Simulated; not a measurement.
## Pd wire along [110], 12 atoms a period: bands by functional and under strain

What gap, if any, does the Pd wire along [110], 12 atoms a period have, and how does it change with the functional and under strain?

Program: an electronic-structure code. Level of theory: DFT PBE, plane waves, PAW; relaxation of a wire's period, in the first sound run; inputs show where later runs differ. Results are calculated unless marked as measured.

## (1) Set-up

The cell holds 12 atoms: 12 Pd. Its edges and angles: a = 14.680 Å, b = 13.765 Å, c = 2.786 Å, α = 90.0°, β = 90.0°, γ = 90.0°. Vacuum lies along a and b. The structure's axis is c.

## (2) Relaxation of atoms and period

Band widths follow the bond lengths, so the wire is relaxed first. The atoms and the third cell vector are free; the box across stays fixed as vacuum. Moments are seeded so that a magnetic state can form if it lies lower. A Fermi-Dirac smearing is set since the result may be a metal. The pressure printed is a third of the stress's trace over the whole box, vacuum included; only the stress along the axis is relaxed.

Input file input.yaml:

```yaml
crystal:
  lattice:
    - [14.68, 0.0, 0.0]
    - [0.0, 13.765, 0.0]
    - [0.0, 0.0, 2.7860007179]
  atoms:
    - { symbol: Pd, position: [0.231607629, 0.449400706, 0.0], spin: 0.48 }
    - { symbol: Pd, position: [0.5, 0.651798143, 0.0], spin: 0.48 }
    - { symbol: Pd, position: [0.5, 0.449400706, 0.0], spin: 0.48 }
    - { symbol: Pd, position: [0.768392371, 0.651798143, 0.0], spin: 0.48 }
    - { symbol: Pd, position: [0.768392371, 0.449400706, 0.0], spin: 0.48 }
    - { symbol: Pd, position: [0.365803815, 0.348201988, 0.5], spin: 0.48 }
    - { symbol: Pd, position: [0.365803815, 0.550599424, 0.5], spin: 0.48 }
    - { symbol: Pd, position: [0.365803815, 0.752996861, 0.5], spin: 0.48 }
    - { symbol: Pd, position: [0.634196185, 0.348201988, 0.5], spin: 0.48 }
    - { symbol: Pd, position: [0.634196185, 0.550599424, 0.5], spin: 0.48 }
    - { symbol: Pd, position: [0.634196185, 0.752996861, 0.5], spin: 0.48 }
    - { symbol: Pd, position: [0.5, 0.247003269, 0.0], spin: 0.48 }
magnetization:
  spin_polarized: true
kpoints:
  mp_grid: { grid: [1, 1, 29] }
scf:
  occupations: { method: fermi_dirac, width: 0.05 }
hamiltonian:
  xc: pbe
relax:
  cell: { fix: [a, b, alpha, beta, gamma] }
  max_steps: 60
```

Command:

```sh
> dft run input.yaml --threads 8 --pin off --max-ram 16384MiB --backend cpu --events-out ev --progress --plain --runs-dir out
```

Numbers of over 12 decimals in the logs are rounded to 6 here.

Output:

```text
Engine: dft, aarch64-unknown-linux-gnu
Pseudopotentials: kind: paw
Pseudopotential: Pd, paw, valence charge 18, recommended cutoff 420 eV (normal), Pd.paw
Functional definition: PBE
  parameter kappa = 0.804
  parameter beta = 0.066725
  exchange = pbe_x(kappa = kappa, mu = beta*pi^2/3)
  correlation = pbe_c(beta = beta)
Crystal: 12 atoms, lattice volume = 562.968 Å³
Basis set: ecut = 420 eV, 11015 PW (Γ), exchange–correlation on 200×192×40 points (8 copies of the dense FFT grid, shifted against one another)
Bands: 134, of which v1, the nominal top of the filled ones, is band 108 counted from 1 (107 counted from 0)
Symmetry: 2 space group operations
Space group: Pm (ITA 6), of the structure as read, at distance tolerance 8.3e-5 Å
Magnetic group: BNS 6.18 (UNI 25), of the structure as read, at distance tolerance 8.3e-5 Å
k-points: 15 of 29
Non-local potential: Pd, projectors of the file, l = 0: 2, l = 1: 2, l = 2: 2, l = 3: 1
PAW form: soft (Blöchl's): semilocal exchange-correlation on the pseudo side does not see the compensation charge
PAW one-centre angular grid: Pd, 590 points (default); XC on 64 Gauss nodes
Initial density: superposition of atomic densities (neutral atoms: chi_scale 0, normalization atom)
Starting moments: Σ|m| = 5.76 μB on 12 of 12 sites
Initial wavefunctions: pseudopotential atomic-orbital guess
Functional: x = pbe(κ = 0.804, μ = 0.219515), c = pbe(β = 0.066725)
SCF iter   1: F=—  HF=-83676.950989 eV  |F-HF|=—  |Δ(HF+E_count)|=         —  Δρ=5.07e-2 (↑5.07e-2 ↓4.21e-2)  dr2=6.44e1  dr2_m=2.88e-1  M=3.969 μB ∫|m|=4.071 μB  β_m=0.30  ethr=3.10e-3  ⟨swp⟩=6.6  Hψ=16103  notcnv=0  defer=102
preconditioner: auto → LDOS  [metal: Δε(μ)=0.008 eV  Ē_g=5.622 eV  σ=0.050 eV  W_gap=0.04  n_scr=98 (ndim 8)  ℏωp=17.1 eV  f_vac=0.590  D(μ)=27.86/eV (n_scr^D=270)]
spin=Collinear: LDOS preconditioning applied to the charge; magnetization (m = ρ↑ − ρ↓) channel mixes plain (no charge-response kernel on spin).
SCF iter   2: F=—  HF=-83668.048950 eV  |F-HF|=—  |Δ(HF+E_count)|=    8.90e0  Δρ=2.26e-2 (↑2.26e-2 ↓2.15e-2)  dr2=2.24e1  dr2_m=1.46e-1  M=4.162 μB ∫|m|=4.287 μB  β_m=0.30  ethr=3.10e-3  ⟨swp⟩=2.3  Hψ=7800  notcnv=0  defer=379
SCF iter   3: F=—  HF=-83666.097596 eV  |F-HF|=—  |Δ(HF+E_count)|=    1.95e0  Δρ=1.25e-2 (↑7.81e-3 ↓1.25e-2)  dr2=7.95e0  dr2_m=8.37e-2  M=4.357 μB ∫|m|=4.489 μB  β_m=0.30  ethr=3.10e-3  ⟨swp⟩=2.0  Hψ=6473  notcnv=0  defer=409
SCF iter   4: F=—  HF=-83665.842267 eV  |F-HF|=—  |Δ(HF+E_count)|=   2.55e-1  Δρ=6.50e-3 (↑4.67e-3 ↓6.50e-3)  dr2=1.60e0  dr2_m=3.74e-2  M=4.365 μB ∫|m|=4.513 μB  β_m=0.30  ethr=3.10e-3  ⟨swp⟩=2.1  Hψ=4055  notcnv=0  defer=440
SCF iter   5: F=—  HF=-83665.833541 eV  |F-HF|=—  |Δ(HF+E_count)|=   8.73e-3  Δρ=4.08e-3 (↑4.08e-3 ↓3.25e-3)  dr2=3.75e-1  dr2_m=1.95e-2  M=4.322 μB ∫|m|=4.490 μB  β_m=0.30  ethr=7.42e-4  ⟨swp⟩=2.2  Hψ=3893  notcnv=0  defer=443
SCF iter   6: F=—  HF=-83665.819882 eV  |F-HF|=—  |Δ(HF+E_count)|=   1.37e-2  Δρ=2.32e-3 (↑2.32e-3 ↓1.77e-3)  dr2=6.75e-2  dr2_m=1.30e-2  M=4.294 μB ∫|m|=4.475 μB  β_m=0.30  ethr=1.74e-4  ⟨swp⟩=2.0  Hψ=3939  notcnv=0  defer=443
SCF iter   7: F=—  HF=-83665.825793 eV  |F-HF|=—  |Δ(HF+E_count)|=   5.91e-3  Δρ=1.44e-3 (↑1.30e-3 ↓1.44e-3)  dr2=1.65e-2  dr2_m=8.02e-3  M=4.296 μB ∫|m|=4.486 μB  β_m=0.30  ethr=3.13e-5  ⟨swp⟩=2.3  Hψ=4857  notcnv=0  defer=448
SCF iter   8: F=—  HF=-83665.829368 eV  |F-HF|=—  |Δ(HF+E_count)|=   3.58e-3  Δρ=1.11e-3 (↑9.72e-4 ↓1.11e-3)  dr2=5.50e-3  dr2_m=5.14e-3  M=4.295 μB ∫|m|=4.492 μB  β_m=0.30  ethr=7.66e-6  ⟨swp⟩=2.0  Hψ=4813  notcnv=0  defer=462
SCF iter   9: F=—  HF=-83665.830820 eV  |F-HF|=—  |Δ(HF+E_count)|=   1.45e-3  Δρ=8.40e-4 (↑7.55e-4 ↓8.40e-4)  dr2=1.06e-3  dr2_m=3.19e-3  M=4.302 μB ∫|m|=4.505 μB  β_m=0.30  ethr=2.55e-6  ⟨swp⟩=2.1  Hψ=5006  notcnv=0  defer=462
SCF iter  10: F=—  HF=-83665.831669 eV  |F-HF|=—  |Δ(HF+E_count)|=   8.50e-4  Δρ=6.66e-4 (↑5.94e-4 ↓6.66e-4)  dr2=8.04e-4  dr2_m=2.00e-3  M=4.307 μB ∫|m|=4.514 μB  β_m=0.30  ethr=4.92e-7  ⟨swp⟩=1.6  Hψ=4113  notcnv=0  defer=462
SCF iter  11: F=—  HF=-83665.832210 eV  |F-HF|=—  |Δ(HF+E_count)|=   5.40e-4  Δρ=5.70e-4 (↑4.56e-4 ↓5.70e-4)  dr2=9.51e-4  dr2_m=1.32e-3  M=4.313 μB ∫|m|=4.523 μB  β_m=0.30  ethr=3.72e-7  ⟨swp⟩=1.0  Hψ=3589  notcnv=0  defer=462
Mixer restart at iter 11: flushing history
spin-set hold released at iteration 11 (site moments contracting): the magnetisation degrees of freedom join the quasi-Newton model from the next iteration; the mixer history was flushed
SCF iter  12: F=—  HF=-83665.832573 eV  |F-HF|=—  |Δ(HF+E_count)|=   3.64e-4  Δρ=4.99e-4 (↑3.50e-4 ↓4.99e-4)  dr2=1.22e-3  dr2_m=8.96e-4  M=4.318 μB ∫|m|=4.531 μB  β_m=0.65  ethr=3.72e-7  ⟨swp⟩=1.0  Hψ=3626  notcnv=0  defer=462
SCF iter  13: F=—  HF=-83665.833125 eV  |F-HF|=—  |Δ(HF+E_count)|=   5.52e-4  Δρ=3.08e-4 (↑1.40e-4 ↓3.08e-4)  dr2=1.51e-3  dr2_m=2.26e-4  M=4.335 μB ∫|m|=4.555 μB  β_m=0.82  ethr=3.72e-7  ⟨swp⟩=2.4  Hψ=5564  notcnv=0  defer=462
SCF iter  14: F=—  HF=-83665.833266 eV  |F-HF|=—  |Δ(HF+E_count)|=   1.41e-4  Δρ=1.56e-4 (↑8.49e-5 ↓1.56e-4)  dr2=3.24e-4  dr2_m=4.22e-5  M=4.355 μB ∫|m|=4.579 μB  β_m=0.60  ethr=3.72e-7  ⟨swp⟩=2.2  Hψ=5047  notcnv=0  defer=462
SCF iter  15: F=—  HF=-83665.833255 eV  |F-HF|=—  |Δ(HF+E_count)|=   1.12e-5  Δρ=4.42e-5 (↑4.01e-5 ↓4.42e-5)  dr2=3.15e-5  dr2_m=6.61e-6  M=4.366 μB ∫|m|=4.592 μB  β_m=0.56  ethr=1.50e-7  ⟨swp⟩=2.0  Hψ=5330  notcnv=0  defer=462
SCF iter  16: F=—  HF=-83665.832383 eV  |F-HF|=—  |Δ(HF+E_count)|=   8.72e-4  Δρ=2.96e-5 (↑2.43e-5 ↓2.96e-5)  dr2=8.01e-6  dr2_m=3.22e-6  M=4.371 μB ∫|m|=4.597 μB  β_m=0.78  ethr=1.46e-8  ⟨swp⟩=2.0  Hψ=5509  notcnv=0  defer=462
SCF iter  17: F=—  HF=-83665.832385 eV  |F-HF|=—  |Δ(HF+E_count)|=   2.18e-6  Δρ=2.08e-5 (↑1.81e-5 ↓2.08e-5)  dr2=5.31e-6  dr2_m=1.45e-6  M=4.374 μB ∫|m|=4.600 μB  β_m=0.83  ethr=3.71e-9  ⟨swp⟩=2.0  Hψ=5351  notcnv=0  defer=462
SCF iter  18: F=—  HF=-83665.832386 eV  |F-HF|=—  |Δ(HF+E_count)|=   8.65e-7  Δρ=1.13e-5 (↑1.13e-5 ↓9.08e-6)  dr2=1.94e-6  dr2_m=3.50e-7  M=4.379 μB ∫|m|=4.606 μB  β_m=0.77  ethr=2.46e-9  ⟨swp⟩=2.0  Hψ=5449  notcnv=0  defer=462
SCF iter  19: F=—  HF=-83665.832386 eV  |F-HF|=—  |Δ(HF+E_count)|=   3.24e-8  Δρ=7.92e-6 (↑4.82e-6 ↓7.92e-6)  dr2=6.97e-7  dr2_m=1.47e-7  M=4.381 μB ∫|m|=4.608 μB  β_m=0.78  ethr=8.96e-10  ⟨swp⟩=2.0  Hψ=5487  notcnv=0  defer=462
SCF iter  20: F=—  HF=-83665.832386 eV  |F-HF|=—  |Δ(HF+E_count)|=   3.74e-8  Δρ=3.76e-6 (↑3.76e-6 ↓3.45e-6)  dr2=1.84e-7  dr2_m=3.97e-8  M=4.382 μB ∫|m|=4.609 μB  β_m=0.76  ethr=3.23e-10  ⟨swp⟩=2.0  Hψ=5354  notcnv=0  defer=462
[...]
Initial wavefunctions: pseudopotential atomic-orbital guess (no wavefunctions were taken with the density)
iter 1 solved again at ethr=6.60e-7 eV; its pass at ethr=3.10e-3 eV (dr2=1.42e-3 eV) is discarded
SCF iter   1: F=—  HF=-83666.215524 eV  |F-HF|=—  |Δ(HF+E_count)|=         —  Δρ=4.75e-5 (↑4.75e-5 ↓4.48e-5)  dr2=8.19e-6  dr2_m=3.21e-8  M=2.469 μB ∫|m|=2.585 μB  β_m=0.30  ethr=6.60e-7  ⟨swp⟩=5.0  Hψ=30373  notcnv=0
preconditioner: auto → LDOS  [metal: Δε(μ)=0.005 eV  Ē_g=6.716 eV  σ=0.050 eV  W_gap=0.02  n_scr=92 (ndim 8)  ℏωp=17.5 eV  f_vac=0.582  D(μ)=26.03/eV (n_scr^D=242)]
spin=Collinear: LDOS preconditioning applied to the charge; magnetization (m = ρ↑ − ρ↓) channel mixes plain (no charge-response kernel on spin).
SCF iter   2: F=—  HF=-83666.215543 eV  |F-HF|=—  |Δ(HF+E_count)|=   1.90e-5  Δρ=3.08e-5 (↑3.08e-5 ↓2.83e-5)  dr2=3.03e-6  dr2_m=2.46e-8  M=2.469 μB ∫|m|=2.585 μB  β_m=0.51  ethr=3.79e-9  ⟨swp⟩=2.7  Hψ=7724  notcnv=0
SCF iter   3: F=—  HF=-83666.215545 eV  |F-HF|=—  |Δ(HF+E_count)|=   2.51e-6  Δρ=7.41e-6 (↑7.41e-6 ↓6.77e-6)  dr2=2.68e-7  dr2_m=1.82e-8  M=2.470 μB ∫|m|=2.585 μB  β_m=0.54  ethr=1.40e-9  ⟨swp⟩=2.8  Hψ=7786  notcnv=0
SCF iter   4: F=—  HF=-83666.215546 eV  |F-HF|=—  |Δ(HF+E_count)|=   3.12e-7  Δρ=2.59e-6 (↑1.90e-6 ↓2.59e-6)  dr2=3.73e-8  dr2_m=9.76e-9  M=2.470 μB ∫|m|=2.586 μB  β_m=0.56  ethr=1.24e-10  ⟨swp⟩=2.2  Hψ=6977  notcnv=0
SCF iter   5: F=—  HF=-83666.215546 eV  |F-HF|=—  |Δ(HF+E_count)|=   2.74e-8  Δρ=1.43e-6 (↑1.25e-6 ↓1.43e-6)  dr2=1.67e-8  dr2_m=6.87e-9  M=2.470 μB ∫|m|=2.586 μB  β_m=0.71  ethr=1.73e-11  ⟨swp⟩=2.1  Hψ=6153  notcnv=0
SCF iter   6: F=—  HF=-83666.215546 eV  |F-HF|=—  |Δ(HF+E_count)|=   6.82e-9  Δρ=1.04e-6 (↑9.45e-7 ↓1.04e-6)  dr2=7.92e-9  dr2_m=4.35e-9  M=2.470 μB ∫|m|=2.586 μB  β_m=0.86  ethr=7.73e-12  ⟨swp⟩=2.1  Hψ=5600  notcnv=0
SCF iter   7: F=—  HF=-83666.215546 eV  |F-HF|=—  |Δ(HF+E_count)|=   4.23e-9  Δρ=8.00e-7 (↑5.62e-7 ↓8.00e-7)  dr2=5.03e-9  dr2_m=1.77e-9  M=2.471 μB ∫|m|=2.586 μB  β_m=0.93  ethr=3.67e-12  ⟨swp⟩=2.1  Hψ=5940  notcnv=0
SCF iter   8: F=—  HF=-83666.215546 eV  |F-HF|=—  |Δ(HF+E_count)|=   3.03e-9  Δρ=5.18e-7 (↑4.98e-7 ↓5.18e-7)  dr2=4.56e-9  dr2_m=5.98e-10  M=2.471 μB ∫|m|=2.587 μB  β_m=0.81  ethr=2.33e-12  ⟨swp⟩=2.2  Hψ=6921  notcnv=0
SCF iter   9: F=—  HF=-83666.215546 eV  |F-HF|=—  |Δ(HF+E_count)|=  2.33e-10  Δρ=3.01e-7 (↑3.01e-7 ↓2.96e-7)  dr2=1.03e-9  dr2_m=3.28e-10  M=2.471 μB ∫|m|=2.587 μB  β_m=0.86  ethr=2.11e-12  ⟨swp⟩=2.7  Hψ=7811  notcnv=0
SCF iter  10: F=—  HF=-83666.215546 eV  |F-HF|=—  |Δ(HF+E_count)|=  1.60e-10  Δρ=2.36e-7 (↑1.99e-7 ↓2.36e-7)  dr2=7.17e-10  dr2_m=1.53e-10  M=2.471 μB ∫|m|=2.587 μB  β_m=0.79  ethr=1.00e-12  ⟨swp⟩=2.1  Hψ=5768  notcnv=0
SCF iter  11: F=—  HF=-83666.215546 eV  |F-HF|=—  |Δ(HF+E_count)|=  1.16e-10  Δρ=1.77e-7 (↑1.24e-7 ↓1.77e-7)  dr2=2.37e-10  dr2_m=8.50e-11  M=2.471 μB ∫|m|=2.587 μB  β_m=0.84  ethr=1.00e-12  ⟨swp⟩=2.0  Hψ=5166  notcnv=0
SCF iter  12: F=-83666.215546 eV  HF=-83666.215546 eV  |F-HF|=1.02e-10  |Δ(HF+E_count)|=    0.00e0  Δρ=9.44e-8 (↑9.44e-8 ↓9.05e-8)  dr2=9.20e-11  dr2_m=2.78e-11  M=2.471 μB ∫|m|=2.587 μB  ethr=1.00e-12  ⟨swp⟩=4.0  Hψ=12497  notcnv=0
SCF 8 converged in 12 iterations: F = -83666.215546 eV  dr2 = 9.20e-11
relax step   8: F+E_penalty+E_count = -83666.21554555 eV  Δ(F+E_penalty+E_count) = +4.262e-3 eV  max|allowed force component| = 2.750e-3 eV/Å  Δτ_max = 0.0000 Å  P = +0.006 GPa  Ω = 542.044 Å³  fix = [a, b, alpha, beta, gamma]  reactions: a -0.007, b -0.002 GPa; gamma -0.003 GPa/rad  stress off target by 2.51e-2 GPa on what of the cell is left free  SCF on the basis re-selected at this cell (its energy is not comparable with the rows above)  (12 SCF iters)
basis re-selected at this cell: Δ(F+E_penalty+E_count) = +4.262e-3 eV, ΔP = +0.010 GPa vs the last step (what re-selecting the basis moved, of the pressure what is left beyond the Pulay correction that the steps carried, after the strain that the cell walked since its last selection, with what the two solves' SCF thresholds leave and, on support functions, any second-order correction that the steps lacked; it is no measure of the basis error at this ecutwfc). The dense FFT grid was sized anew with the basis: this SCF ran on 100×96×18 points, the steps before it on 100×96×20, so part of this shift can come from that change (see relax.cell in the input reference). [rest of the remark cut]
SCF converged after 12 iterations
Magnetization: 2.4715 μB (109.2357 up, 106.7643 down)
Absolute magnetization: 2.5874 μB (∫|ρ↑−ρ↓|, with the PAW one-centre terms)
Spin contamination: 0.0310 ħ² per cell (⟨S²⟩ above its minimum at these occupations)
Per-site moments (μB) at R_I (Å): [(0.291809, 1.106513), (0.244391, 1.106513), (0.296595, 1.106513), (0.119118, 1.101897), (0.109715, 1.101897), (0.239496, 1.106513), (0.265151, 1.068327), (0.178287, 1.068327), (0.132703, 1.106513), (0.242610, 1.106513), (0.140790, 1.106513), (0.172383, 1.106513)]
Free energy (F): -83666.215546 eV
Harris-Foulkes:  -83666.215546 eV  (|F-HF|=1.02e-10)
Internal energy: -83666.001961 eV  (E = F + TS)
E sigma→0 (E₀):  -83666.108753 eV
Entropy (-TS):   -0.213585 eV (-17.799 meV/atom)
Fermi energy:    3.204602 eV
--- Per-component energies (eV) ---
  E_band       = -5133.159635
  E_kinetic    = 6166.096849
  E_local      = -143383.917871  (includes V_loc(G=0)·N_el)
  E_nonlocal   = 2615.792172
  E_hartree    = 67978.901269
  E_xc         = -2012.927572
  E_vxc        = -2523.317411  (∫ρ·V_xc dr)
  E_paw        = -45010.601316  (= ΣΔE_a)
  E_vpaw       = -3965.618826  (= ΣTr[D̂ρ^β])
  E_aug_tail   = 0.002539  (compensation charges beyond the density's cutoff)
  E_ewald      = 29980.651969
  E_smearing   = -0.213585  (= −TS)
  E_closure    = 0.000000  (closes the sum)
  Σ components = -83666.215546   (vs F -83666.215546, Δ=0.00e0)
--- Forces (eV/Å), atoms counted from 1 ---
  atom   1  Pd    -0.00043101     0.00018517    -0.00000000
  atom   2  Pd    -0.00144528    -0.00019567    -0.00000000
  atom   3  Pd     0.00161082     0.00265274     0.00000000
  atom   4  Pd     0.00143838     0.00052266     0.00000000
  atom   5  Pd     0.00068595    -0.00010746     0.00000000
  atom   6  Pd    -0.00274985    -0.00162731    -0.00000000
  atom   7  Pd    -0.00222341     0.00095248    -0.00000000
  atom   8  Pd    -0.00035957    -0.00034968    -0.00000000
  atom   9  Pd    -0.00033666     0.00057154    -0.00000000
  atom  10  Pd     0.00117054    -0.00186893     0.00000000
  atom  11  Pd     0.00180908     0.00016133     0.00000000
  atom  12  Pd     0.00083472    -0.00090531     0.00000000
  max |Σ_I F_I| component: 8.42e-6 eV/Å
--- Stress (GPa, compression-positive) ---
       -0.006551       0.002590       0.000000
        0.002590      -0.001769      -0.000000
        0.000000      -0.000000       0.025145
  P = ⅓ Tr σ = 0.0056 GPa (0.056 kbar)
--- Relaxed structure (7 steps of the walk, 6 accepted, 1 SCFs on fresh bases) ---
  F+E_penalty+E_count = -83666.21554555 eV   max|allowed force component| = 2.750e-3 eV/Å   (the final SCF, on the basis selected at the relaxed cell)
  cell:  # Å, volume = 542.0442 Å³
    - [14.68, 0, 0]
    - [0, 13.765, 0]
    - [0, 0, 2.682455]
  atoms:
    - { symbol: Pd, position: [0.238680, 0.447485, -1.0505858849818193e-18] }
    - { symbol: Pd, position: [0.499341, 0.660009, 4.5036993532335984e-18] }
    - { symbol: Pd, position: [0.496986, 0.452247, 1.5611715313881288e-18] }
    - { symbol: Pd, position: [0.771643, 0.644204, -4.1655410443665626e-18] }
    - { symbol: Pd, position: [0.765965, 0.450237, 4.584693750411595e-19] }
    - { symbol: Pd, position: [0.365241, 0.345704, 0.5] }
    - { symbol: Pd, position: [0.362959, 0.556881, 0.5] }
    - { symbol: Pd, position: [0.359217, 0.744988, 0.5] }
    - { symbol: Pd, position: [0.636114, 0.349163, 0.5] }
    - { symbol: Pd, position: [0.630391, 0.551278, 0.5] }
    - { symbol: Pd, position: [0.640678, 0.747482, 0.5] }
    - { symbol: Pd, position: [0.501177, 0.252720, 3.1359229453382586e-18] }
```

It took 7.1 min on 8 threads of Arm Neoverse V2, shared host; peak memory 3.5 GiB.

Step by step:

```
step  energy less that of the first step (eV)  largest force component (eV/Å)  pressure (GPa)  volume (Å³)
   1                                   0.0000                          0.8114           -2.16       562.97
   2                                  -0.2530                          0.7297            1.52       543.18
   3                                  -0.3732                          0.1221           -0.24       545.83
   4                                  -0.3655                          0.1694           -0.16       543.00
   5                                  -0.3853                          0.0325           -0.05       543.06
   6                                  -0.3872                          0.0215           -0.01       542.34
   7                                  -0.3874                          0.0028            0.00       542.04
  8*                                  -0.3832                          0.0027            0.01       542.04
```

Relaxation steps marked * repeat the geometry before them on a plane-wave basis chosen anew for their cell, so energy and pressure can jump there. Relaxation step 4 was tried and not accepted.

The run keeps the 2 symmetry operations that it works with, so distortions that break them were not tested.

```
cell as run  before  after  change
      c (Å)   2.786  2.682  -3.7 %
```

The atoms that moved most (Å, along periodic axes as changes of fractional coordinates times the final cell, across vacuum about the mean position):

```
atom      dx      dy     dz  length
 Pd8  -0.097  -0.110  0.000   0.147
Pd11   0.095  -0.076  0.000   0.122
 Pd4   0.048  -0.105  0.000   0.115
 Pd2  -0.010   0.113  0.000   0.113
 Pd1   0.104  -0.026  0.000   0.107
 Pd7  -0.042   0.086  0.000   0.096
Pd12   0.017   0.079  0.000   0.081
 Pd3  -0.044   0.039  0.000   0.059
```

This step gave:

| Quantity | Value |
| --- | --- |
| energy at zero smearing | -83666.1088 eV |
| total moment | 2.471 μB |
| absolute moment | 2.587 μB |
| cell length along the wire | 2.682 Å |

Site moment by atom:

```
atom  site moment (μB)
 Pd1             0.292
 Pd2             0.244
 Pd3             0.297
 Pd4             0.119
 Pd5             0.110
 Pd6             0.239
 Pd7             0.265
 Pd8             0.178
 Pd9             0.133
Pd10             0.243
Pd11             0.141
Pd12             0.172
```

The cell's length comes to 2.682 Å with an absolute moment of 2.59 μB a cell.

(Continued in part 2 of 4.)

[Logs are printed without paths, hosts, clocks, repeated set-up lines and the standing remarks that a program may print on its own settings, such as how far it seeks lower states.]

[Hosts, paths, dates, database ids (printed as entryN), source tags and the programs' standing remarks are cut or masked in the printed files.]
